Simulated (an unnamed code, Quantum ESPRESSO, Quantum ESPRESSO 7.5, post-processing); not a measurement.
# 2H-WTe2, layer by layer

Aim: screening, gap and ionisation potential of 2H-WTe2 against the number of layers.

Method: plane-wave DFT, PBE, GBRV ultrasoft pseudopotentials (geometry by the unnamed code with PAW datasets; geometry under PBE and PBE-D3(BJ)), in Quantum ESPRESSO 7.5.

This is a report of a sequence of runs, with most program output left out.

## 1. The starting structure

The cell holds 3 atoms: 2 Te and 1 W. Cell: a = 3.550 Å, b = 3.550 Å, c = 20.984 Å, α = 90.0°, β = 90.0°, γ = 120.0°. It derives from WTe2. Vacuum lies along c.

## 2. Relaxation with the unnamed code, 1 layer

The geometry comes first, from a plane-wave PAW code, so that the later runs on this slab share one structure.

Contents of input.yaml:

```yaml
crystal:
  lattice:
    - [3.55, 0.0, 0.0]
    - [-1.775, 3.0743901834, 0.0]
    - [0.0, 0.0, 20.9836318438]
  atoms:
    - { symbol: Te, position: [0.3333333333, 0.6666666667, 0.4050776369] }
    - { symbol: W, position: [0.0, 0.0, 0.5] }
    - { symbol: Te, position: [0.3333333333, 0.6666666667, 0.5949223631] }
kpoints:
  mp_grid: { grid: [12, 12, 1] }
hamiltonian:
  xc: pbe
scf:
  occupations: { method: fermi_dirac, width: 0.05 }
  convergence: { dr2_threshold: 1.0e-08 }
efield:
  axis: 3
  dipole_correction: true
  ramp_position: 0.97
  ramp_width: 0.04
relax:
  f_tol: 0.01
  cell: { fix: [c, alpha, beta] }
output:
  write_potential: true
  write_density: true
  volumetric_format: npy
```

Run with:

```sh
> dft run input.yaml --threads 4 --pin off --max-ram 16384MiB --backend cpu --events-out ev --progress --plain --runs-dir out
```

The job ended after 15 s (4 threads of Arm Neoverse V1, shared host; peak memory 0.57 GiB).

Relaxation path:

```csv
step,energy less that of the first step (eV),largest force component (eV/Å),pressure (GPa),volume (Å³)
1,0.0000,1.9608,-3.02,229.02
2,-0.3563,0.4247,0.89,226.80
3,-0.3707,0.1028,-0.22,230.95
4,-0.3718,0.0048,-0.01,230.10
5*,-0.3718,0.0049,-0.01,230.10
```

Relaxation steps marked * repeat the geometry before them on a plane-wave basis chosen anew for their cell, so energy and pressure can jump there.

Forces are held to the 6 operations that the run works with; a distortion that breaks them can't arise in this run.

```csv
cell as run,before,after,change
a (Å),3.550,3.558,+0.2 %
b (Å),3.550,3.558,+0.2 %
```

The atoms that moved most (Å, along periodic axes as changes of fractional coordinates times the final cell, across vacuum about the mean position):

```csv
atom,dx,dy,dz,length
Te1,0.000,0.000,0.178,0.178
Te3,0.000,0.000,-0.178,0.178
```

The relaxed structure:

```xyz
3
Lattice="3.5583 0.0000 0.0000 -1.7792 3.0816 0.0000 0.0000 0.0000 20.9836" Properties=species:S:1:pos:R:3
Te    0.0000    2.0544    8.6777
W     0.0000    0.0000   10.4918
Te    0.0000    2.0544   12.3059
```

This step gave:

```
free energy                                                      : -24344.9337 eV
Fermi energy                                                     : 1.568 eV
gap by band count                                                : 1.062 eV
symmetry operations                                              : 6
dipole along the normal                                          : -3.39e-5 e·Å
vacuum level at the upper face over a Fermi level inside the gap : 4.147 eV
vacuum level at the lower face over a Fermi level inside the gap : 4.146 eV
```

## 3. Self-consistent run, 1 layer: no field

The zero-field run is the reference. tefield and dipfield are on already, so that all runs share k-points and boundary.

Level of this step: plane-wave DFT, PBE, GBRV ultrasoft pseudopotentials (Quantum ESPRESSO 7.5).

Contents of n1.f0.in:

```
&control
  prefix = 'n1.f0'
  outdir = './out'
  pseudo_dir = './pseudo'
  calculation = 'scf'
  tprnfor = .true.
  tefield = .true.
  dipfield = .true.
/
&system
  ibrav = 0
  nat = 3
  ntyp = 2
  ecutwfc = 40
  ecutrho = 200
  occupations = 'smearing'
  smearing = 'fd'
  degauss = 0.004
  edir = 3
  emaxpos = 0.97
  eopreg = 0.04
  eamp = 0.0
  nbnd = 17
/
&electrons
  conv_thr = 1e-09
  mixing_beta = 0.4
  electron_maxstep = 120
  mixing_mode = 'plain'
/
ATOMIC_SPECIES
  Te  127.6000  te_pbe_v1.uspp.F.UPF
  W   183.8400  w_pbe_v1.2.uspp.F.UPF
CELL_PARAMETERS angstrom
  3.55834960945973 -0.00000000000000 -0.00000000000000
  -1.77917480472987 3.08162115733857 0.00000000000000
  -0.00000000000000 0.00000000000000 20.98363184380000
ATOMIC_POSITIONS crystal
  Te  0.333333333333 0.666666666667 0.413547361732
  W   -0.000000000000 -0.000000000000 0.499999994348
  Te  0.333333333333 0.666666666667 0.586452643920
K_POINTS automatic
  12 12 1 0 0 0
```

Run with:

```sh
> OMP_NUM_THREADS=1 mpirun -n 4 pw.x -nk 4 -in n1.f0.in > n1.f0.out
```

Read from the output:

| Property | Result |
| --- | --- |
| free energy | -2886.3363 eV |
| Fermi energy | 0.8067 eV |
| dipole along the normal | -2.08e-5 e·Å |
| valence top, on the run's zero | 0.2772 eV |
| conduction bottom, on the run's zero | 1.333 eV |
| gap by band count | 1.055 eV |

The run needed 12 iterations to bring the estimated error under 1e-09 Ry; the largest force on any atom, held or free, is 0.13 eV/Å.

## 4. Potential by pp.x, 1 layer

The vacuum level is read from the electrostatic potential (plot_num = 11), averaged over planes.

Contents of n1.f0.pot.in:

```
&inputpp
  prefix = 'n1.f0'
  outdir = './out'
  filplot = 'n1.f0.pot.dat'
  plot_num = 11
/
```

Run with:

```sh
> OMP_NUM_THREADS=1 mpirun -n 4 pp.x -in n1.f0.pot.in > n1.f0.pot.out
```

Numbers from this step:

```
slope of the potential above                                          : 9.71e-5 eV/Å
upper vacuum line continued to the top atoms, over the valence top    : 4.642 eV
slope of the potential below                                          : -7.93e-5 eV/Å
lower vacuum line continued to the bottom atoms, over the valence top : 4.642 eV
vacuum level at the upper face over the valence top of the mesh       : 4.643 eV
vacuum level at the lower face over the valence top of the mesh       : 4.642 eV
```

Electrostatic potential energy of an electron, with the sawtooth; zero at the highest filled level of the SCF mesh. Potential energy, planar mean against z:

```csv
z (Å),"potential energy, planar mean (eV)"
0,4.64
1,4.64
2,4.64
3,4.64
4,4.64
5,4.64
6,4.60
7,4.03
8,4.43
9,15.8
10,-6.80
11,-6.67
12,16.3
13,4.00
14,4.06
15,4.60
16,4.64
17,4.64
18,4.64
19,4.64
20,4.64
```

## 5. SCF with pw.x, 1 layer: field 0.1 V/Å

eamp is the field in Hartree atomic units (1 a.u. = 51.42 V/Å). With dipfield on, it is the field in the vacuum beside an isolated sheet. The run starts from the density of the one before.

n1.f1.in is the input of step 3 with these lines changed:

```diff
@@ -1,3 +1,3 @@
 &control
-  prefix = 'n1.f0'
+  prefix = 'n1.f1'
   outdir = './out'
@@ -21,3 +21,3 @@
   eopreg = 0.04
-  eamp = 0.0
+  eamp = 0.00194469
   nbnd = 17
@@ -29,2 +29,3 @@
   mixing_mode = 'plain'
+  startingpot = 'file'
 /
```

Run with:

```sh
> cp -r out/n1.f0.save out/n1.f1.save
> OMP_NUM_THREADS=1 mpirun -n 4 pw.x -nk 4 -in n1.f1.in > n1.f1.out
```

Read from the output:

| Quantity | Value |
| --- | --- |
| free energy | -2886.3382 eV |
| Fermi energy | 0.8208 eV |
| dipole along the normal | 0.03814 e·Å |
| valence top, on the run's zero | 0.2913 eV |
| conduction bottom, on the run's zero | 1.347 eV |

## 6. Potential by pp.x, 1 layer

Contents of n1.f1.pot.in:

```
&inputpp
  prefix = 'n1.f1'
  outdir = './out'
  filplot = 'n1.f1.pot.dat'
  plot_num = 11
/
```

Run with:

```sh
> OMP_NUM_THREADS=1 mpirun -n 4 pp.x -in n1.f1.pot.in > n1.f1.pot.out
```

This step gave:

```
slope of the potential above                                          : 0.1001 eV/Å
upper vacuum line continued to the top atoms, over the valence top    : 4.509 eV
slope of the potential below                                          : 0.09990 eV/Å
lower vacuum line continued to the bottom atoms, over the valence top : 4.776 eV
```

The slope in the vacuum is 0.100 eV/Å for an applied 0.10 V/Å, as it should be.

## 7. Bands along a path, 1 layer: no field

A bands run reads the converged density and follows the path given under K_POINTS.

n1.f0.bands.in is the input of step 5 with these lines changed:

```diff
@@ -1,7 +1,6 @@
 &control
-  prefix = 'n1.f1'
+  prefix = 'n1.f0.bands'
   outdir = './out'
   pseudo_dir = './pseudo'
-  calculation = 'scf'
-  tprnfor = .true.
+  calculation = 'bands'
   tefield = .true.
@@ -21,3 +20,3 @@
   eopreg = 0.04
-  eamp = 0.00194469
+  eamp = 0.0
   nbnd = 17
@@ -25,7 +24,6 @@
 &electrons
-  conv_thr = 1e-09
+  conv_thr = 1e-07
   mixing_beta = 0.4
   electron_maxstep = 120
-  mixing_mode = 'plain'
-  startingpot = 'file'
+  mixing_mode = 'local-TF'
 /
@@ -42,3 +40,7 @@
   Te  0.333333333333 0.666666666667 0.586452643920
-K_POINTS automatic
-  12 12 1 0 0 0
+K_POINTS crystal_b
+4
+  0.0000000000 0.0000000000 0.0000000000 12
+  0.5000000000 0.0000000000 0.0000000000 12
+  0.3333333333 0.3333333333 0.0000000000 12
+  0.0000000000 0.0000000000 0.0000000000 1
```

Run with:

```sh
> cp -r out/n1.f0.save out/n1.f0.bands.save
> cp out/n1.f0.xml out/n1.f0.bands.xml
> OMP_NUM_THREADS=1 mpirun -n 4 pw.x -nk 4 -in n1.f0.bands.in > n1.f0.bands.out
```

Read from the output:

* dipole along the normal: -2.08e-5 e·Å
* valence top, on the run's zero: 0.2771 eV
* conduction bottom, on the run's zero: 1.333 eV

Band numbers count within the set of bands kept for display. The electronic bands at the labelled points (eV, zero at the highest filled level of the SCF mesh; v1 is the highest filled band, c1 the lowest empty one):

```csv
point,v4,v3,v2,v1,c1,c2,c3,c4
Γ,-1.85,-0.94,-0.94,-0.52,2.99,2.99,3.24,3.24
halfway,-1.84,-1.46,-1.22,-0.90,1.54,2.17,2.34,3.63
M,-2.48,-1.85,-1.00,-0.58,1.72,2.00,2.80,3.33
halfway,-2.93,-2.52,-1.83,-0.32,1.55,2.25,2.55,3.48
K,-3.25,-3.24,-1.93,0.00,1.06,1.99,2.78,4.16
halfway,-2.70,-1.77,-1.12,-0.64,1.32,1.91,2.10,3.66
Γ,-1.85,-0.94,-0.94,-0.52,2.99,2.99,3.24,3.24
```

Along this path the valence top lies at K and the conduction bottom at K.

## 8. Polarisability from the dipole between 0 and 0.1 V/A, 1 layer

Read from the output:

| Property | Result |
| --- | --- |
| change of slope in the vacuum | 0.09998 eV/Å |
| polarisability a cell | 5.496 Å³ |
| sheet polarisability 4πα/A | 6.298 Å |

Change of the potential energy, second field less first against z:

z (Å), change of the potential energy, second field less first (eV) and a bar from the least value:
```
      0.0     -0.366 #######
      0.5     -0.683 
      1.0     -0.633 #
      1.5     -0.583 ##
      2.0     -0.533 ###
      2.5     -0.483 #####
      3.0     -0.433 ######
      3.5     -0.383 #######
      4.0     -0.333 ########
      4.5     -0.283 #########
      5.0     -0.234 ##########
      5.5     -0.184 ###########
      6.0     -0.136 ############
      6.5     -0.091 #############
      7.0     -0.052 ##############
      7.5     -0.026 ###############
      8.0     -0.013 ###############
      8.5     -0.007 ###############
      9.0     -0.004 ###############
      9.5     -0.004 ###############
     10.0     -0.003 ###############
     10.5      0.000 ################
     11.0      0.003 ################
     11.5      0.004 ################
     12.0      0.004 ################
     12.5      0.007 ################
     13.0      0.014 ################
     13.5      0.027 ################
     14.0      0.055 #################
     14.5      0.094 ##################
     15.0      0.140 ###################
     15.5      0.188 ####################
     16.0      0.237 #####################
     16.5      0.287 ######################
     17.0      0.337 #######################
     17.5      0.387 ########################
     18.0      0.437 #########################
     18.5      0.487 ###########################
     19.0      0.537 ############################
     19.5      0.587 #############################
     20.0      0.637 ##############################
     20.5      0.432 #########################
```

## 9. Relaxation with the unnamed code, 2 layers

Level of this step: plane-wave DFT, PBE-D3(BJ), unnamed-code PAW (unnamed code).

System of this step: 2H-WTe2, 2 layers, AA' stacking. The cell holds 6 atoms: 4 Te and 2 W. Cell: a = 3.550 Å, b = 3.550 Å, c = 28.267 Å, α = 90.0°, β = 90.0°, γ = 120.0°. It derives from WTe2. Vacuum lies along c.

input.yaml, the sections that differ from step 2:

```yaml
crystal:
  lattice:
    - [3.55, 0.0, 0.0]
    - [-1.775, 3.0743901834, 0.0]
    - [0.0, 0.0, 28.2672636875]
  atoms:
    - { symbol: Te, position: [0.3333333333, 0.6666666667, 0.3007011961] }
    - { symbol: W, position: [0.0, 0.0, 0.3711648937] }
    - { symbol: Te, position: [0.3333333333, 0.6666666667, 0.4416285914] }
    - { symbol: Te, position: [0.0, 0.0, 0.5583714086] }
    - { symbol: W, position: [0.3333333333, 0.6666666667, 0.6288351063] }
    - { symbol: Te, position: [0.0, 0.0, 0.6992988039] }
hamiltonian:
  xc: pbe
  dispersion: d3bj
# kpoints, scf, efield, relax, output: as in step 2
```

Run with:

```sh
> dft run input.yaml --threads 4 --pin off --max-ram 16384MiB --backend cpu --events-out ev --progress --plain --runs-dir out
```

Wall time 56 s (4 threads); peak memory 0.81 GiB.

Step by step:

```csv
step,energy less that of the first step (eV),largest force component (eV/Å),pressure (GPa),volume (Å³)
1,0.0000,2.1061,-5.57,308.51
2,-0.8102,0.4390,0.69,300.48
3,-0.8667,0.1286,-0.19,298.82
4,-0.8719,0.0050,0.05,300.07
5,-0.8720,0.0004,-0.01,300.74
6*,-0.8712,0.0003,-0.01,300.74
```

Relaxation steps marked * repeat the geometry before them on a plane-wave basis chosen anew for their cell, so energy and pressure can jump there.

```csv
cell as run,before,after,change
a (Å),3.550,3.505,-1.3 %
b (Å),3.550,3.505,-1.3 %
```

The atoms that moved most (Å, along periodic axes as changes of fractional coordinates times the final cell, across vacuum about the mean position):

```csv
atom,dx,dy,dz,length
Te6,0.000,0.000,-0.375,0.375
Te1,0.000,0.000,0.375,0.375
W2,0.000,0.000,0.207,0.207
W5,0.000,0.000,-0.207,0.207
Te3,0.000,0.000,0.041,0.041
Te4,0.000,0.000,-0.041,0.041
```

Final coordinates:

```xyz
6
Lattice="3.5050 0.0000 0.0000 -1.7525 3.0354 0.0000 0.0000 0.0000 28.2673" Properties=species:S:1:pos:R:3
Te    0.0000    2.0236    8.8748
W     0.0000    0.0000   10.6990
Te    0.0000    2.0236   12.5247
Te    0.0000    0.0000   15.7426
W     0.0000    2.0236   17.5682
Te    0.0000    0.0000   19.3924
```

Read from the output:

```
free energy                                                      : -48692.5789 eV
Fermi energy                                                     : 4.634 eV
gap by band count                                                : 1.049 eV
dipole along the normal                                          : -6.84e-5 e·Å
vacuum level at the upper face over a Fermi level inside the gap : 4.090 eV
vacuum level at the lower face over a Fermi level inside the gap : 4.089 eV
```

## 10. Ground state, 2 layers: no field

Level of this step: plane-wave DFT, PBE, GBRV ultrasoft pseudopotentials (Quantum ESPRESSO 7.5).

Contents of n2.f0.in:

```
&control
  prefix = 'n2.f0'
  outdir = './out'
  pseudo_dir = './pseudo'
  calculation = 'scf'
  tprnfor = .true.
  tefield = .true.
  dipfield = .true.
/
&system
  ibrav = 0
  nat = 6
  ntyp = 2
  ecutwfc = 40
  ecutrho = 200
  occupations = 'smearing'
  smearing = 'fd'
  degauss = 0.004
  edir = 3
  emaxpos = 0.97
  eopreg = 0.04
  eamp = 0.0
  nbnd = 30
/
&electrons
  conv_thr = 1e-09
  mixing_beta = 0.4
  electron_maxstep = 120
  mixing_mode = 'plain'
/
ATOMIC_SPECIES
  Te  127.6000  te_pbe_v1.uspp.F.UPF
  W   183.8400  w_pbe_v1.2.uspp.F.UPF
CELL_PARAMETERS angstrom
  3.50502878003791 -0.00000000000000 -0.00000000000000
  -1.75251439001895 3.03544396450841 -0.00000000000000
  -0.00000000000000 -0.00000000000000 28.26726368750000
ATOMIC_POSITIONS crystal
  Te  0.333333333333 0.666666666667 0.313961907452
  W   0.000000000000 -0.000000000000 0.378495464740
  Te  0.333333333333 0.666666666667 0.443080953071
  Te  -0.000000000000 -0.000000000000 0.556919050450
  W   0.333333333333 0.666666666667 0.621504579014
  Te  -0.000000000000 -0.000000000000 0.686038045274
K_POINTS automatic
  12 12 1 0 0 0
```

Run with:

```sh
> OMP_NUM_THREADS=1 mpirun -n 4 pw.x -nk 4 -in n2.f0.in > n2.f0.out
```

Read from the output:

- free energy: -5772.5708 eV
- Fermi energy: 3.437 eV
- dipole along the normal: 0 e·Å
- valence top, on the run's zero: 2.969 eV
- conduction bottom, on the run's zero: 3.982 eV
- gap by band count: 1.013 eV

## 11. Potential by pp.x, 2 layers

Contents of n2.f0.pot.in:

```
&inputpp
  prefix = 'n2.f0'
  outdir = './out'
  filplot = 'n2.f0.pot.dat'
  plot_num = 11
/
```

Run with:

```sh
> OMP_NUM_THREADS=1 mpirun -n 4 pp.x -in n2.f0.pot.in > n2.f0.pot.out
```

Numbers from this step:

* slope of the potential above: 1.11e-4 eV/Å
* upper vacuum line continued to the top atoms, over the valence top: 4.538 eV
* slope of the potential below: -9.03e-5 eV/Å
* lower vacuum line continued to the bottom atoms, over the valence top: 4.538 eV
* vacuum level at the upper face over the valence top of the mesh: 4.539 eV
* vacuum level at the lower face over the valence top of the mesh: 4.539 eV

## 12. Self-consistent run, 2 layers: field 0.1 V/Å

n2.f1.in is the input of step 10 with these lines changed:

```diff
@@ -1,3 +1,3 @@
 &control
-  prefix = 'n2.f0'
+  prefix = 'n2.f1'
   outdir = './out'
@@ -21,3 +21,3 @@
   eopreg = 0.04
-  eamp = 0.0
+  eamp = 0.00194469
   nbnd = 30
@@ -29,2 +29,3 @@
   mixing_mode = 'plain'
+  startingpot = 'file'
 /
```

Run with:

```sh
> cp -r out/n2.f0.save out/n2.f1.save
> OMP_NUM_THREADS=1 mpirun -n 4 pw.x -nk 4 -in n2.f1.in > n2.f1.out
```

Read from the output:

```
free energy                          : -5772.5746 eV
Fermi energy                         : 3.453 eV
dipole along the normal              : 0.07435 e·Å
valence top, on the run's zero       : 2.988 eV
conduction bottom, on the run's zero : 3.996 eV
gap by band count                    : 1.007 eV
```

## 13. Electrostatic potential, 2 layers

Contents of n2.f1.pot.in:

```
&inputpp
  prefix = 'n2.f1'
  outdir = './out'
  filplot = 'n2.f1.pot.dat'
  plot_num = 11
/
```

Run with:

```sh
> OMP_NUM_THREADS=1 mpirun -n 4 pp.x -in n2.f1.pot.in > n2.f1.pot.out
```

Numbers from this step:

```
slope of the potential above                                          : 0.1001 eV/Å
upper vacuum line continued to the top atoms, over the valence top    : 4.429 eV
slope of the potential below                                          : 0.09989 eV/Å
lower vacuum line continued to the bottom atoms, over the valence top : 4.641 eV
```

The slope in the vacuum is 0.100 eV/Å for an applied 0.10 V/Å, as it should be.

## 14. Bands along a path, 2 layers: no field

n2.f0.bands.in is the input of step 12 with these lines changed:

```diff
@@ -1,7 +1,6 @@
 &control
-  prefix = 'n2.f1'
+  prefix = 'n2.f0.bands'
   outdir = './out'
   pseudo_dir = './pseudo'
-  calculation = 'scf'
-  tprnfor = .true.
+  calculation = 'bands'
   tefield = .true.
@@ -21,3 +20,3 @@
   eopreg = 0.04
-  eamp = 0.00194469
+  eamp = 0.0
   nbnd = 30
@@ -25,7 +24,6 @@
 &electrons
-  conv_thr = 1e-09
+  conv_thr = 1e-07
   mixing_beta = 0.4
   electron_maxstep = 120
-  mixing_mode = 'plain'
-  startingpot = 'file'
+  mixing_mode = 'local-TF'
 /
@@ -45,3 +43,7 @@
   Te  -0.000000000000 -0.000000000000 0.686038045274
-K_POINTS automatic
-  12 12 1 0 0 0
+K_POINTS crystal_b
+4
+  0.0000000000 0.0000000000 0.0000000000 12
+  0.5000000000 0.0000000000 0.0000000000 12
+  0.3333333333 0.3333333333 0.0000000000 12
+  0.0000000000 0.0000000000 0.0000000000 1
```

Run with:

```sh
> cp -r out/n2.f0.save out/n2.f0.bands.save
> cp out/n2.f0.xml out/n2.f0.bands.xml
> OMP_NUM_THREADS=1 mpirun -n 4 pw.x -nk 4 -in n2.f0.bands.in > n2.f0.bands.out
```

Numbers from this step:

```
dipole along the normal              : 0 e·Å
valence top, on the run's zero       : 2.969 eV
conduction bottom, on the run's zero : 3.902 eV
gap by band count                    : 0.9330 eV
```

Band numbers count within the set of bands kept for display. Electronic bands along the path, in eV, zero at the highest filled level of the SCF mesh; v1 is the highest filled band, c1 the lowest empty one:

```csv
point,v4,v3,v2,v1,c1,c2,c3,c4
Γ,-0.92,-0.92,-0.87,-0.01,3.00,3.00,3.10,3.10
halfway,-1.22,-1.16,-1.08,-0.97,1.38,1.70,2.07,2.27
M,-1.18,-1.11,-0.65,-0.46,1.78,1.81,1.88,2.13
halfway,-2.11,-1.92,-0.52,-0.30,1.59,1.66,2.02,2.28
K,-2.07,-2.07,-0.20,0.00,1.14,1.14,1.46,2.16
halfway,-1.29,-1.16,-0.73,-0.65,1.02,1.45,1.84,1.97
Γ,-0.92,-0.92,-0.87,-0.01,3.00,3.00,3.10,3.10
```

Along this path the valence top lies at K and the conduction bottom between K and Γ. The valence levels at K and Γ lie only 0.01 eV apart, so strain, functional or spin-orbit coupling can change their order; in real monolayers of this family spin-orbit coupling lifts K.

[end of part 1 of 2]

[Logs are printed without paths, hosts, clocks, repeated set-up lines and the standing remarks that a program may print on its own settings, such as how far it seeks lower states.]

[Hosts, paths, dates, database ids (printed as entryN), source tags and the programs' standing remarks are cut or masked in the printed files.]

[Maps of the electrostatic potential energy from the unnamed code leave out the sawtooth potential of an applied field or a dipole correction, so their vacuum need not be flat; planar profiles and work functions include it.]
